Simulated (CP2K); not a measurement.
# Near-edge X-ray absorption of dimethyl ether by TDDFT, part 3 of 3

Aim: the absorption lines of gas-phase dimethyl ether (O K and C K edges), atom by atom, and how they depend on functional, basis and the core-level correction.

CP2K 2026.2; core excitations of dimethyl ether by linear-response TDDFT with core-valence separation.

So far. Step 7 (Another functional, O K edge): Against PBEh(45%) in aug-cc-pVDZ, the leading line moves by -8.51 eV, to 522.79 eV; the strength of O2's goes from 0.0138 to 0.0054, so the two may not be the same state. The next line of O2 over the strength cut lies 0.03 eV higher, against 0.17. Step 8 (Another basis, O K edge): Against PBEh(45%) in aug-cc-pVDZ, the leading line moves by +0.39 eV, to 531.69 eV; the strength of O2's goes from 0.0138 to 0.0232.

## Step 9: Another basis, C K edge

Level of this step: core excitations by linear-response TDDFT with core-valence separation, all-electron GAPW, PBEh(45%) (CP2K).

Changed: basis from aug-cc-pVDZ to 6-311G**.

File run.inp:

```
&GLOBAL
  PROJECT mol
  RUN_TYPE ENERGY
  PRINT_LEVEL LOW
  PREFERRED_DIAG_LIBRARY SCALAPACK
&END GLOBAL
&FORCE_EVAL
  &DFT
    BASIS_SET_FILE_NAME EMSL_BASIS_SETS
    POTENTIAL_FILE_NAME POTENTIAL
    AUTO_BASIS RI_XAS MEDIUM
    CHARGE 0
    &MGRID
      CUTOFF 300
      REL_CUTOFF 50
      NGRIDS 5
    &END MGRID
    &QS
      METHOD GAPW
    &END QS
    &POISSON
      PERIODIC NONE
      PSOLVER WAVELET
    &END POISSON
    &SCF
      SCF_GUESS ATOMIC
      EPS_SCF 1.0E-07
      MAX_SCF 60
    &END SCF
    &XC
      &XC_FUNCTIONAL
        &HYB_GGA_XC_PBEH
          _BETA 0.45
        &END HYB_GGA_XC_PBEH
      &END XC_FUNCTIONAL
      &HF
        FRACTION 0.45
        &MEMORY
          MAX_MEMORY 3000
        &END MEMORY
      &END HF
    &END XC
    &XAS_TDP
      &DONOR_STATES
        DEFINE_EXCITED BY_INDEX
        ATOM_LIST 1
        STATE_TYPES 1s
        N_SEARCH 3
        LOCALIZE
      &END DONOR_STATES
      TAMM_DANCOFF T
      N_EXCITED 30
      GRID C 150 200
      &KERNEL
        RI_REGION 3
        &XC_FUNCTIONAL
          &HYB_GGA_XC_PBEH
            _BETA 0.45
          &END HYB_GGA_XC_PBEH
        &END XC_FUNCTIONAL
        &EXACT_EXCHANGE
          FRACTION 0.45
        &END EXACT_EXCHANGE
      &END KERNEL
    &END XAS_TDP
    &LOCALIZE
    &END LOCALIZE
  &END DFT
  &SUBSYS
    &CELL
      ABC 13 13 13
      PERIODIC NONE
    &END CELL
    &TOPOLOGY
      &CENTER_COORDINATES
      &END CENTER_COORDINATES
    &END TOPOLOGY
    &COORD
      C     1.174084    0.058326   -0.096156
      O    -0.046281    0.239271   -0.810903
      C    -1.178903   -0.033479    0.009978
      H     1.288916   -0.985666    0.249613
      H     1.230298    0.727602    0.782353
      H     1.991019    0.301094   -0.785991
      H    -1.180267   -1.082121    0.361153
      H    -2.071268    0.142424   -0.602519
      H    -1.207598    0.632548    0.892471
    &END COORD
    &KIND C
      BASIS_SET 6-311G**
      POTENTIAL ALL
    &END KIND
    &KIND O
      BASIS_SET 6-311G**
      POTENTIAL ALL
    &END KIND
    &KIND H
      BASIS_SET 6-311G**
      POTENTIAL ALL
    &END KIND
  &END SUBSYS
&END FORCE_EVAL
```

The run is started by

```bash
> OMP_NUM_THREADS=2 cp2k.psmp -i run.inp -o run.out
```

Numbers of over 12 decimals in the logs are rounded to 6 here.

Output:

```text
 [... SCF ...]
 Total energy:                                              -154.894788
 [...]
  # Start of calculations for donor state of type 1s for atom   1 of kind C
    The following localized MO(s) have been associated with the donor state(s)
    based on the overlap with the components of a minimal STO basis:
                                             Spin   MO index     overlap(sum)
                                                1          2          0.99994
    The next best overlap for spin 1 is 0.00000 for MO with index    1
    Mulliken population analysis retricted to the associated MO(s) yields:
                                                  Spin  MO index     charge
                                                     1         2      1.001
    Calculations done:
    First singlet XAS excitation energy (eV):                284.878632
  !===========================================================================!
  !     End of TDDFPT driven X-rays absorption spectroscopy calculations      !
  !===========================================================================!
 ENERGY| Total FORCE_EVAL ( QS ) energy [hartree]           -154.894788
```

Wall time 33 s (2 threads of Arm Neoverse V1, shared host); peak memory 1.2 GiB; 51 s of CPU time.

Against PBEh(45%) in aug-cc-pVDZ, the leading line moves by +0.16 eV, to 284.88 eV; the strength of C1's goes from 0.0211 to 0.0365. The next line of C1 over the strength cut lies 1.03 eV higher, against 0.60.

```
                             atom  energy (eV)  states  strength, one atom
C1 (bonded to O and 3 H), 2 alike       284.88       1              0.0365
                                        285.91       1              0.0208
                                        286.09       1              0.0409
                                        286.10       1              0.0351
```

## Step 10: Another input, O K edge

In this try the input is made faulty on purpose, to show what that does.

File run.inp:

```
&GLOBAL
  PROJECT mol
  RUN_TYPE ENERGY
  PRINT_LEVEL LOW
  PREFERRED_DIAG_LIBRARY SCALAPACK
&END GLOBAL
&FORCE_EVAL
  &DFT
    BASIS_SET_FILE_NAME EMSL_BASIS_SETS
    POTENTIAL_FILE_NAME POTENTIAL
    AUTO_BASIS RI_XAS MEDIUM
    CHARGE 0
    &MGRID
      CUTOFF 300
      REL_CUTOFF 50
      NGRIDS 5
    &END MGRID
    &QS
      METHOD GAPW
    &END QS
    &POISSON
      PERIODIC NONE
      PSOLVER WAVELET
    &END POISSON
    &SCF
      SCF_GUESS ATOMIC
      EPS_SCF 1.0E-07
      MAX_SCF 60
    &END SCF
    &XC
      &XC_FUNCTIONAL
        &HYB_GGA_XC_PBEH
          _BETA 0.45
        &END HYB_GGA_XC_PBEH
      &END XC_FUNCTIONAL
      &HF
        FRACTION 0.45
        &MEMORY
          MAX_MEMORY 3000
        &END MEMORY
      &END HF
    &END XC
    &XAS_TDP
      &DONOR_STATES
        DEFINE_EXCITED BY_INDEX
        ATOM_LIST 2
        STATE_TYPES 1s
        N_SEARCH 3
        LOCALIZE
      &END DONOR_STATES
      TAMM_DANCOFF T
      N_EXCITED 30
      GRID O 150 200
      &KERNEL
        RI_REGION 3
        &XC_FUNCTIONAL
          &HYB_GGA_XC_PBEH
            _BETA 0.45
          &END HYB_GGA_XC_PBEH
        &END XC_FUNCTIONAL
        &EXACT_EXCHANGE
          FRACTION 0.45
        &END EXACT_EXCHANGE
      &END KERNEL
    &END XAS_TDP
    &LOCALIZE
    &END LOCALIZE
  &END DFT
  &SUBSYS
    &CELL
      ABC 13 13 13
      PERIODIC NONE
    &END CELL
    &TOPOLOGY
      &CENTER_COORDINATES
      &END CENTER_COORDINATES
    &END TOPOLOGY
    &COORD
      C     1.174084    0.058326   -0.096156
      O    -0.046281    0.239271   -0.810903
      C    -1.178903   -0.033479    0.009978
      H     1.288916   -0.985666    0.249613
      H     1.230298    0.727602    0.782353
      H     1.991019    0.301094   -0.785991
      H    -1.180267   -1.082121    0.361153
      H    -2.071268    0.142424   -0.602519
      H    -1.207598    0.632548    0.892471
    &END COORD
    &KIND C
      BASIS_SET 3-21G*
      POTENTIAL ALL
    &END KIND
    &KIND O
      BASIS_SET 3-21G*
      POTENTIAL ALL
    &END KIND
    &KIND H
      BASIS_SET 3-21G*
      POTENTIAL ALL
    &END KIND
  &END SUBSYS
&END FORCE_EVAL
```

Output:

```text
 [... SCF ...]
 Total energy:                                              -154.005876
 [...]
  # Start of calculations for donor state of type 1s for atom   2 of kind O
    The following localized MO(s) have been associated with the donor state(s)
    based on the overlap with the components of a minimal STO basis:
                                             Spin   MO index     overlap(sum)
                                                1          1          0.99695
    The next best overlap for spin 1 is 0.00000 for MO with index    1
    Mulliken population analysis retricted to the associated MO(s) yields:
                                                  Spin  MO index     charge
                                                     1         1      0.998
    Calculations done:
    First singlet XAS excitation energy (eV):                528.814773
  !===========================================================================!
  !     End of TDDFPT driven X-rays absorption spectroscopy calculations      !
  !===========================================================================!
 ENERGY| Total FORCE_EVAL ( QS ) energy [hartree]           -154.005876
```

It took 27 s on 2 threads; peak memory 1.2 GiB.

The input has a fault: the basis is far too small. Against PBEh(45%) in aug-cc-pVDZ, the leading line moves by -2.48 eV, to 528.82 eV; the strength of O2's goes from 0.0138 to 0.0259. The next line of O2 over the strength cut lies 1.39 eV higher, against 0.17.

```
              atom  energy (eV)  states  strength, one atom
O2 (bonded to 2 C)       528.82       1              0.0259
                         530.21       1              0.0592
                         531.51       1              0.0043
                         532.49       1              0.0099
```

## Step 11: The O K edge level by level

```
           level  exact exchange (%)  O2 (eV)
            PBE0                  25   522.79
       PBEh(45%)                  45   531.30
PBEh(45%) + GW2X                  45   536.30
```

Leading lines.

## Step 12: The C K edge level by level

```
           level  exact exchange (%)  C1 (eV)
       PBEh(45%)                  45   284.72
PBEh(45%) + GW2X                  45   291.37
```

Leading lines.

## Step 13: Outcome

* O 1s ionisation energy, PBEh(45%) + GW2X: O2 538.15 eV
* C 1s ionisation energy, PBEh(45%) + GW2X: C1 293.61 eV
* O K edge, leading lines, PBEh(45%) + GW2X: O2 536.30 eV
* C K edge, leading lines, PBEh(45%) + GW2X: C1 291.37 eV

At the O K edge the leading line of O2 moves from 522.8 eV (PBE0) to 531.3 eV (PBEh(45%)); with GW2X it lies at 536.3 eV (PBEh(45%)). Lines are vertical, at one geometry, with no vibrational structure. GW2X ionisation energies and lines can be off by 1 to 2 eV either way, and a good line position may hide errors that cancel. These values hold no scalar relativity, about 0.4 eV for O 1s. Rydberg lines, and the discretised continuum above threshold, depend on the basis and the box.

[Banner, clock and machine lines of the logs are left out without a mark of their own.]

[Logs are printed without paths, hosts, clocks, repeated set-up lines and the standing remarks that a program may print on its own settings, such as how far it seeks lower states.]

[Hosts, paths, dates, database ids (printed as entryN), source tags and the programs' standing remarks are cut or masked in the printed files.]
